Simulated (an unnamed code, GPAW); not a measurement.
# 2H-TaSeTe bilayer, 2H (AA'): simulated STM images, part 2 of 3

Aim: Tersoff-Hamann images of 2H-TaSeTe bilayer, 2H (AA') at several biases.

GPAW 26.7.0 and the unnamed code; unnamed-code plane waves; layer without images along its normal, relaxation of atoms and in-plane cell, with D3(BJ) dispersion (the session's first sound run).

So far. Step 2 (Relaxation): The relaxation lowered the energy of the cell by 0.970 eV.

**3. The slab's potential**

With the geometry fixed, the planar mean of the potential gives the vacuum level on each side.

This step: GPAW, PAW setups; slab in vacuum (GPAW 26.7.0).

The cell differs from the one that the last finished run ended in (c 45.030 → 24.120 Å).

run.py reads:

```python
import json
import numpy as np
from ase import Atoms
from ase.dft.stm import STM
from gpaw import GPAW, PW

slab = Atoms(
    ['Te', 'Ta', 'Se', 'Te', 'Ta', 'Se'],
    positions=[
        [-0.00000, 2.04220, 7.00000],
        [-0.00000, -0.00000, 8.91511],
        [-0.00000, 2.04220, 10.51327],
        [-0.00000, -0.00000, 13.60391],
        [-0.00000, 2.04220, 15.51708],
        [-0.00000, -0.00000, 17.11997]],
    cell=[[3.5372, -0.0, 0.0], [-1.7686, 3.06331, -0.0], [0.0, -0.0, 24.12]],
    pbc=[True, True, False],
    magmoms=[0.0, 1.0, 0.0, 0.0, 1.0, 0.0])

slab.calc = GPAW(mode=PW(400), xc='PBE', kpts={'size': (9, 9, 1), 'gamma': True},
                 occupations={'name': 'fermi-dirac', 'width': 0.05}, nbands='160%',
                 convergence={'density': 1e-05}, maxiter=200,
                 poissonsolver={'dipolelayer': 'xy'},
                 symmetry={'tolerance': 1e-3}, txt='slab.txt')
result = {}
energy = slab.get_potential_energy()
fermi = slab.calc.get_fermi_level()
v = slab.calc.get_electrostatic_potential().mean((0, 1)) - fermi
n = slab.calc.get_pseudo_density().mean((0, 1))
L = slab.cell[2, 2]
z = np.arange(len(v)) * L / len(v)
low, high = slab.positions[:, 2].min(), slab.positions[:, 2].max()
below, above = np.interp([low - 4.8, high + 4.8], z, v)
slopes = [np.interp(x, z, np.gradient(v, z)) for x in (low - 4.8, high + 4.8)]
eps = np.array([[slab.calc.get_eigenvalues(k, s) for k in range(len(slab.calc.get_ibz_k_points()))]
                for s in range(slab.calc.get_number_of_spins())]) - fermi
top, bottom = eps[eps < 0].max(), eps[eps > 0].min()
dipole = slab.get_dipole_moment()[2]
print(f'energy {energy:.4f} eV, Fermi level {fermi:.4f} eV, dipole {dipole:.5f} e A')
print(f'potential 4.8 A off the faces, from the Fermi level: lower {below:.4f} eV, upper {above:.4f} eV')
print(f'slope of the potential there: lower {slopes[0]:.5f}, upper {slopes[1]:.5f} eV/A')
print(f'nearest levels on the mesh: {top:.4f} and {bottom:.4f} eV')
print('magnetic moment', round(slab.get_magnetic_moment(), 3))
result.update(energy=energy, fermi=fermi, dipole=dipole, below=below, above=above, slopes=slopes, edges=[top, bottom],
              z=z.tolist(), v=v.tolist(), n=n.tolist(), positions=slab.positions.tolist(),
              forces=slab.get_forces(apply_constraint=False).tolist(), moments=slab.get_magnetic_moments().tolist())

# Images need the states of the whole zone, up to time reversal
slab.calc = slab.calc.fixed_density(symmetry={'point_group': False}, txt='states.txt',
                                    convergence={'bands': 'CBM+1.8'})
stm = STM(slab)
result['stm'] = []
for bias in [-2.0, -1.0, 1.5]:
    height = high + 3.5
    current = stm.get_averaged_current(bias, height)
    x, y, h = stm.scan(bias, current)
    i, f = divmod(height / L * stm.ldos.shape[2], 1)
    I = abs((1 - f) * stm.ldos[:, :, int(i)] + f * stm.ldos[:, :, int(i) + 1])
    print(f'bias {bias} V: mean current at 3.5 A {current:.4e}, corrugation {np.ptp(h):.4f} A')
    result['stm'].append(dict(bias=bias, current=current, h=(h - high).tolist(), I=I.tolist()))
json.dump(result, open('result.json', 'w'))
```

Started as:

```console
$ OMP_NUM_THREADS=1 OPENBLAS_NUM_THREADS=1 python run.py
```

Numbers of over 12 decimals in the logs are rounded to 6 here.

The log of the run:

```text
energy -36.3976 eV, Fermi level 1.9690 eV, dipole -0.01435 e A
potential 4.8 A off the faces, from the Fermi level: lower 4.9052 eV, upper 5.1364 eV
slope of the potential there: lower -0.00019, upper 0.00002 eV/A
nearest levels on the mesh: -0.0169 and 0.0069 eV
magnetic moment 0.435
bias -2.0 V: mean current at 3.5 A 3.4422e-05, corrugation 0.5030 A
bias -1.0 V: mean current at 3.5 A 1.1053e-05, corrugation 0.5335 A
bias 1.5 V: mean current at 3.5 A 3.5274e-05, corrugation 0.2237 A
```

Numbers from this step:

* dipole along the normal: -0.01435 e·Å
* levels nearest the Fermi level on the mesh: -0.01694, 0.006897 eV from the Fermi level
* upper work function: 5.136 eV
* lower work function: 4.905 eV
* site moments: 0.003390, 0.07467, 0.003861, 0.007452, 0.1627, 0.009724 μB
* corrugation -2: 0.5030 Å
* corrugation -1: 0.5335 Å
* corrugation 1.5: 0.2237 Å
* sum of the site moments: 0.2618 μB

The electrostatic potential energy of an electron (without an applied field's), less the Fermi level, planar mean oscillates, so the rows of the table below give means over windows of 1.99 Å about each position, cut where the curve ends. Its maxima inside the range that stand out by 2 % of the span (Å: eV): 8.0: -3.66, 9.8: -5.68, 12.0: 3.79, 14.5: -3.73, 16.4: -5.59. Its minima: 7.0: -20.5, 8.9: -18.1, 10.6: -17.2, 13.6: -20.4, 15.5: -18.1, 17.1: -17.4.

Electrostatic potential energy of an electron (without an applied field's), less the Fermi level, planar mean against z; means over each step:

| z (Å) | electrostatic potential energy of an electron (without an applied field's), less the Fermi level, planar mean (eV) |
| --- | --- |
| 0.99 | 4.92 |
| 2.98 | 4.90 |
| 4.97 | 4.24 |
| 6.96 | -10.1 |
| 8.95 | -10.6 |
| 10.94 | -5.90 |
| 12.93 | -6.80 |
| 14.92 | -10.7 |
| 16.91 | -9.12 |
| 18.90 | 4.40 |
| 20.89 | 5.13 |
| 22.88 | 5.13 |

The pseudo valence density, planar mean oscillates, so the rows of the table below give means over windows of 2.15 Å about each position, cut where the curve ends. Its maxima inside the range that stand out by 2 % of the span (Å: e/Å³): 6.5: 0.298, 7.5: 0.366, 8.8: 1.05, 11.0: 0.331, 13.1: 0.296, 14.2: 0.368, 15.5: 1.08, 17.4: 0.335. Its minima: 6.9: 0.125, 8.0: 0.332, 10.6: 0.202, 12.1: 0.0619, 13.6: 0.106, 14.6: 0.336, 17.2: 0.224.

Pseudo valence density, planar mean against z; means over each step:

```csv
z (Å),"pseudo valence density, planar mean (e/Å³)"
1.07,0
3.22,2.5e-4
5.37,0.0758
7.52,0.323
9.67,0.567
11.82,0.163
13.97,0.296
16.12,0.595
18.27,0.125
20.42,4.6e-4
22.57,0
```

Tip height over the top atom over a1 and a2. Sample bias -2 V, constant current at the mean current 3.5 Å over the top atom.

Ten even steps from '_' (3.19 Å) to '@' (3.70 Å):
```
@@@@@@%%##**++--------++**##%%@@@@@@
@@@@%%##**++--::::::--++**##%%@@@@@@
%%%%##**++--::....::--++**##%%%%@@@@
%%##**++--::......::--++**##%%%%%%%%
****++--::..____..::--++****########
++++--::..______..::--++++**********
==--::....____....::--==++********++
----::..........::----==++++++++++==
----::::::::::::------============--
----------------------==========----
==++++++++++++========--------======
++**********++++++====------====++++
**########******++====----====++****
%%%%%%%%%%##****++====--====++****##
%%@@@@%%%%##****++========++****##%%
@@@@@@@@%%##****++==--==++****##%%@@
@@@@@@@@%%##**++==----==++**##%%@@@@
@@@@@@%%%%**++==------==++**%%%%@@@@
```
Columns: a1 from 0 to 0.944; rows upwards: a2 from 0 to 0.944.

Local density of states summed over the bias window over a1 and a2. Sample bias -2 V, constant height 3.5 Å over the top atom.

Ten even steps from '0' (1.74 × 1e-5 arbitrary) to '9' (6.34 × 1e-5 arbitrary):
```
998653211112356899
887542111112457889
765421100112456788
654211000112456676
432110000112345555
321100000112344444
211000000112333333
111000001112223222
111111111112222221
111111111112222211
222222222221111222
334443332221112223
455554432221122234
667665433221223345
788765432222223456
898875432212234578
999865432112345689
998764321112346789
```
Columns: a1 from 0 to 0.944; rows upwards: a2 from 0 to 0.944.

Tip height over the top atom over a1 and a2. Sample bias -1 V, constant current at the mean current 3.5 Å over the top atom.

Ten even steps from '0' (3.15 Å) to '9' (3.68 Å):
```
999876543345678999
998765433345678999
987654322345678999
876542111245678888
765421001245677887
654310001345677777
543210012345666666
433211123345666665
433322333455555555
444444444555555555
555555555555555555
666666666555555566
777777766555555667
888887766555556677
999988766555566788
999988766555667889
999987765555677899
999987654445678999
```
Columns: a1 from 0 to 0.944; rows upwards: a2 from 0 to 0.944.

Local density of states summed over the bias window over a1 and a2. Sample bias -1 V, constant height 3.5 Å over the top atom.

Ten even steps from '_' (0.52 × 1e-5 arbitrary) to '@' (1.91 × 1e-5 arbitrary):
```
@@@@%%**++==--::....::--==++**%%@@@@
%%%%##++==--::......::--==++##%%%%@@
##**++==--::..____..::--==++**##%%%%
**++==--::..______..::--==++**######
++==--::..________..::--==++********
==--::..__________..::--====++++++==
--::..____________..::----========--
::....__________....::------==------
::................::::------------::
::::::::::::::::::::--------------::
------------------------------------
==============----------------------
++++++++++++====----------------====
****##******++====----------====++**
##%%%%####**++==------------==++**##
%%@@%%%%##**++==----------==++**##%%
@@@@@@%%##**==----::::----==**##%%@@
@@@@%%##**++==--::::::--==++**##%%@@
```
Columns: a1 from 0 to 0.944; rows upwards: a2 from 0 to 0.944.

Tip height over the top atom over a1 and a2. Sample bias 1.5 V, constant current at the mean current 3.5 Å over the top atom.

Ten even steps from '0' (3.39 Å) to '9' (3.62 Å):
```
998764322223467899
987653211123567899
776532111123567788
665321000123566777
543210000123456666
432100000123455555
321100001123444444
221100011223344433
221111112223333332
222222222222333222
333333333322222233
445554443332223334
566665544332233445
677766544332334456
788776544322344567
999876543323345678
999876543223456789
999765432223456799
```
Columns: a1 from 0 to 0.944; rows upwards: a2 from 0 to 0.944.

Local density of states summed over the bias window over a1 and a2. Sample bias 1.5 V, constant height 3.5 Å over the top atom.

Ten even steps from '_' (2.85 × 1e-5 arbitrary) to '@' (4.71 × 1e-5 arbitrary):
```
@@@@%%**++--::........::--++**%%@@@@
%%%%**++==::....__....::==++**%%%%@@
##**++==::....____....::==++**##%%%%
**++==::..__________..::==++****##**
==--::..____________..::--==++++++++
--::....__________....::--==========
::....____________....::------------
....______________....::::------::::
........____..........::::::::::::..
......................::::::::::....
::::::::::::::::::::::::....::::::::
----======------::::::......::::::--
==++++++++====----::::....::::----==
**********++==----::::::::::----==++
##%%%%##**++==----::::::::----==++**
%%@@%%%%##++==--::::..::::--==++##%%
@@@@@@%%**++==--::....::--==++**%%@@
@@@@%%##**==--::......::--==**##%%@@
```
Columns: a1 from 0 to 0.944; rows upwards: a2 from 0 to 0.944.

Site moment by atom:

```csv
atom,site moment (μB)
Te1,0.003
Ta2,0.075
Se3,0.004
Te4,0.007
Ta5,0.163
Se6,0.010
```

Force by atom:

```
atom  x (eV/Å)  y (eV/Å)  z (eV/Å)   size
 Te1     0.000     0.000    -0.118  0.118
 Ta2     0.000     0.000    -0.115  0.115
 Se3     0.000     0.000     0.014  0.014
 Te4     0.000     0.000     0.046  0.046
 Ta5     0.000     0.000     0.030  0.030
 Se6     0.000     0.000     0.143  0.143
```

The potential is flat to 1.9e-4 eV/Å where it is read, so the vacuum is wide enough. The geometry is the other program's minimum (found with a dispersion term); here the largest force on a free atom is 0.14 eV/Å.

**4. A second plane-wave code**

A second program with its own datasets checks the number independently.

This step: unnamed-code plane waves; slab in vacuum with a dipole correction (unnamed code).

input.yaml reads:

```yaml
crystal:
  lattice:
    - [3.5372003103, 0.0, 0.0]
    - [-1.7686001551, 3.063305327, 0.0]
    - [0.0, 0.0, 45.0297674101]
  atoms:
    - { symbol: Te, position: [0.3333333333, 0.6666666667, 0.1608235256] }
    - { symbol: Ta, position: [0.0, 0.0, 0.2033535014], spin: 1.0 }
    - { symbol: Se, position: [0.3333333333, 0.6666666667, 0.2388446884] }
    - { symbol: Te, position: [0.0, 0.0, 0.3074799639] }
    - { symbol: Ta, position: [0.3333333333, 0.6666666667, 0.3499668127], spin: 1.0 }
    - { symbol: Se, position: [0.0, 0.0, 0.3855631232] }
magnetization:
  spin_polarized: true
kpoints:
  mp_grid: { grid: [9, 9, 1] }
hamiltonian:
  xc: pbe
scf:
  occupations: { method: fermi_dirac, width: 0.05 }
efield:
  axis: 3
  dipole_correction: true
  ramp_width: 0.05
output:
  forces: true
  band_densities:
    - { e_range: [-2.0, 0] }
    - { e_range: [-1.0, 0] }
    - { e_range: [0, 1.5] }
  write_potential: true
  write_density: true
  volumetric_format: npy
  elf: true
```

Started as:

```console
$ dft run input.yaml --threads 4 --pin off --max-ram 8192MiB --backend cpu --events-out ev --progress --plain --runs-dir out
```

The log of the run:

```text
[...]
Crystal: 6 atoms, lattice volume = 487.921 Å³
Basis set: ecut = 420 eV, 9445 PW (Γ), exchange–correlation on 48×48×640 points (8 copies of the dense FFT grid, shifted against one another)
Bands: 56, of which v1, the nominal top of the filled ones, is band 45 counted from 1 (44 counted from 0)
Symmetry: 6 space group operations
k-points: 12 of 81 (time reversal used)
[...]
Starting moments: Σ|m| = 2 μB on 2 of 6 sites
[...]
SCF iter   1: F=—  HF=-44766.583966 eV  |F-HF|=—  |Δ(HF+E_count)|=         —  Δρ=1.16e-2 (↑1.16e-2 ↓8.79e-3)  dr2=2.27e0  dr2_m=1.35e-1  M=0.744 μB ∫|m|=0.790 μB  β_m=0.48  ethr=2.47e-3  p=-0.000 e·Å  D=-6.88e-7 V/Å  ΔV_dip=0.00 eV  dr2_dipole=9.10e-2  V_vac-E_F(+/−)=6.07/6.07 eV  ⟨swp⟩=1.0  Hψ=7990  notcnv=0
[...]
efield: sawtooth ramp at fractional position 0.7482 (placed from the atoms, in the widest stretch of the axis that holds none; the zero of the levels goes with the place), width 0.0500; the density the first Hamiltonian is built on has a dipole p = -0.000 e·Å; the dipole correction subtracts the counter field D = -6.88e-7 V/Å, which shifts the + side's vacuum level by +0.00 eV against the − side's; the planar-averaged density in the ramp window peaks in size at 9.1e-6 e/Å³
[...]
SCF iter   2: F=—  HF=-44766.153340 eV  |F-HF|=—  |Δ(HF+E_count)|=   4.31e-1  Δρ=7.99e-3 (↑7.99e-3 ↓5.92e-3)  dr2=8.68e-1  dr2_m=5.18e-2  M=0.621 μB ∫|m|=0.649 μB  β_m=0.52  ethr=2.47e-3  p=-0.014 e·Å  D=-5.27e-3 V/Å  ΔV_dip=0.24 eV  dr2_dipole=2.60e-2  V_vac-E_F(+/−)=5.71/5.47 eV  ⟨swp⟩=2.7  Hψ=1817  notcnv=0  defer=4
density mixer auto → msr1: a metal under ldos (density of states about μ 0.92 of a free-electron gas's, 46 screened modes)
SCF iter   3: F=—  HF=-44765.882283 eV  |F-HF|=—  |Δ(HF+E_count)|=   2.71e-1  Δρ=2.46e-3 (↑2.46e-3 ↓1.96e-3)  dr2=9.93e-2  dr2_m=1.33e-3  M=0.437 μB ∫|m|=0.448 μB  β_m=0.65  ethr=9.64e-4  p=-0.020 e·Å  D=-7.45e-3 V/Å  ΔV_dip=0.34 eV  dr2_dipole=1.40e-3  V_vac-E_F(+/−)=5.25/4.92 eV  ⟨swp⟩=3.3  Hψ=2119  notcnv=0  defer=22
[...]
SCF iter  33: F=-44765.877920 eV  HF=-44765.877931 eV  |F-HF|=1.08e-5  |Δ(HF+E_count)|=   3.05e-6  Δρ=1.12e-5 (↑6.37e-6 ↓1.12e-5)  dr2=8.99e-6  dr2_m=3.31e-7  M=0.143 μB ∫|m|=0.414 μB  ethr=3.07e-10  p=-0.014 e·Å  D=-5.34e-3 V/Å  ΔV_dip=0.24 eV  dr2_dipole=2.09e-6  V_vac-E_F(+/−)=5.13/4.88 eV  ⟨swp⟩=10.6  Hψ=6185  notcnv=0
[...]
iteration 33: the SCF's residuals had fallen too slowly under its mixing. It goes on by minimising its free energy, and can end on another state than longer mixing would; under `scf.algorithm: density_mixing` no SCF does so, but by `scf.convergence.dm_fallback`
SCF iter  34: F=—  HF=-44765.877931 eV  |F-HF|=—  |Δ(HF+E_count)|=   3.79e-7  Δρ=6.65e-6 (↑4.59e-6 ↓6.65e-6)  dr2=8.35e-7  dr2_m=1.03e-7  M=0.142 μB ∫|m|=0.415 μB  ethr=3.07e-10  p=-0.014 e·Å  D=-5.33e-3 V/Å  ΔV_dip=0.24 eV  dr2_dipole=4.88e-8  V_vac-E_F(+/−)=5.12/4.88 eV  ⟨swp⟩=2.7  Hψ=4977  notcnv=0
[...]
SCF iter  39: F=-44765.877934 eV  HF=-44765.877934 eV  |F-HF|=5.19e-9  |Δ(HF+E_count)|=  2.18e-11  Δρ=8.27e-8 (↑6.16e-8 ↓8.27e-8)  dr2=4.31e-9  dr2_m=1.83e-12  M=0.128 μB ∫|m|=0.433 μB  ethr=4.79e-12  p=-0.014 e·Å  D=-5.35e-3 V/Å  ΔV_dip=0.24 eV  dr2_dipole=9.10e-10  V_vac-E_F(+/−)=5.12/4.88 eV  ⟨swp⟩=6.9  Hψ=7061  notcnv=0
SCF 1 converged in 39 iterations: F = -44765.877934 eV  dr2 = 4.31e-9
[...]
at 8 of the mixer's solves, the last at iteration 28, it left a direction of its history that read negative out of its fit and stepped the other way along it
[...]
WARN: The output density's exchange-correlation potential varies sharply where the density is thin. Do not read a vacuum level from v_tot or v_xc, or from such a field of the output density. On a cell that repeats whose density bears no net charge and no dipole along the vacuum's axis use v_es (v_loc + v_h of the components); under efield.dipole_correction with no amplitude use v_es + v_field, which holds any externa [...]
SCF converged after 39 iterations
Stability not told: the lowest value that the SCF's own minimisation read on its close, 8.1e-2 (residual 2.1e-4), is positive but too near zero to vouch for directions that it does not look along, and a probe of this close gave no reading: no lower mode is shown, and none is ruled out
Magnetization: 0.1280 μB (45.0640 up, 44.9360 down)
Absolute magnetization: 0.4325 μB (∫|ρ↑−ρ↓|, with the PAW one-centre terms)
[...]
Per-site moments (μB) at R_I (Å): [(-0.00610051, 1.154872), (-0.066621, 1.069697), (-0.00812186, 1.069697), (0.010007, 1.154324), (0.124580, 1.070901), (0.016475, 1.070901)]
Free energy (F): -44765.877934 eV
[...]
Internal energy: -44765.825887 eV  (E = F + TS)
E sigma→0 (E₀):  -44765.851911 eV
Entropy (-TS):   -0.052047 eV (-8.674 meV/atom)
Fermi energy:    -0.067177 eV
Dipole field:    D = -0.005321 V/Å  (p = -0.014348 e·Å, saw-weighted, corrected)
Work function:   Φ+ = 5.1242 eV   Φ− = 4.8846 eV
Levels:          The Fermi level and band energies are counted from a zero that moves with the ramp; work functions are not
[...]
--- Forces (eV/Å), atoms counted from 1 ---
  atom   1  Te    -0.00000000     0.00000000    -0.14043322
  atom   2  Ta     0.00000000    -0.00000000    -0.07309099
  atom   3  Se    -0.00000000     0.00000000    -0.01122445
  atom   4  Te     0.00000000     0.00000000     0.02972621
  atom   5  Ta     0.00000000     0.00000000     0.07491044
  atom   6  Se     0.00000000    -0.00000000     0.12011058
  max |Σ_I F_I| component: 1.42e-6 eV/Å
--- Band table (eV; the first three rows and the last of 24) ---
  k-point 0 ↑: bands = [... 41 lower, -0.5065, -0.4165, -0.4165, 0.3198, 0.9064, 2.9675, 2.9675, 2.9797, ... 7 higher]
  k-point 1 ↑: bands = [... 41 lower, -0.7511, -0.6960, -0.5995, 0.2533, 0.5996, 2.6670, 2.7862, 2.8584, ... 7 higher]
  k-point 2 ↑: bands = [... 41 lower, -1.1039, -0.8861, -0.7907, -0.1788, -0.0472, 2.1022, 2.3812, 2.5946, ... 7 higher]
  k-point 11 ↓: bands = [... 41 lower, -2.8600, -1.7384, -1.6572, 0.3495, 0.5418, 1.8069, 1.9475, 2.6585, ... 7 higher]
--- Band densities, each state counted as filled ---
  window                                       electrons  max residual (eV)  cut levels
  e_range: [-2, 0]                   4.777778 + 4.802469             7.0e-9           0
  e_range: [-1, 0]                   2.049383 + 1.901235             6.5e-9           0
  e_range: [0, 1.5]                  0.888889 + 1.037037             3.4e-5           0
```

Wall time 2.6 min (4 threads); peak memory 1.9 GiB; 9.9 min of CPU time.

Reading the cycles: dr2 is the Hartree energy of the density residual (eV), the measure of convergence; HF is the Harris–Foulkes estimate of the energy, which meets the free energy F at convergence.

Numbers from this step:

```yaml
free_energy: -44765.8779 eV
site_moments: -0.006101, -0.06662, -0.008122, 0.01001, 0.1246, 0.01647 μB
upper_work_function: 5.124 eV
lower_work_function: 4.885 eV
dipole_field: -0.005321 V/Å
vacuum_level_above: 5.057 eV
vacuum_level_below: 4.817 eV
corrugation_e_range_minus_2_0_3p5: 0.4897 Å
decay_e_range_minus_2_0: 1.393 Å⁻¹
apparent_barrier_e_range_minus_2_0: 7.391 eV, hbar² kappa² / 2m (holds the in-plane momentum too)
corrugation_e_range_minus_1_0_3p5: 0.5359 Å
decay_e_range_minus_1_0: 1.337 Å⁻¹
apparent_barrier_e_range_minus_1_0: 6.811 eV, hbar² kappa² / 2m (holds the in-plane momentum too)
corrugation_e_range_0_1p5_3p5: 0.2177 Å
decay_e_range_0_1p5: 1.113 Å⁻¹
apparent_barrier_e_range_0_1p5: 4.724 eV, hbar² kappa² / 2m (holds the in-plane momentum too)
```

(Continued in part 3 of 3.)

[Logs are printed without paths, hosts, clocks, repeated set-up lines and the standing remarks that a program may print on its own settings, such as how far it seeks lower states.]

[Hosts, paths, dates, database ids (printed as entryN), source tags and the programs' standing remarks are cut or masked in the printed files.]
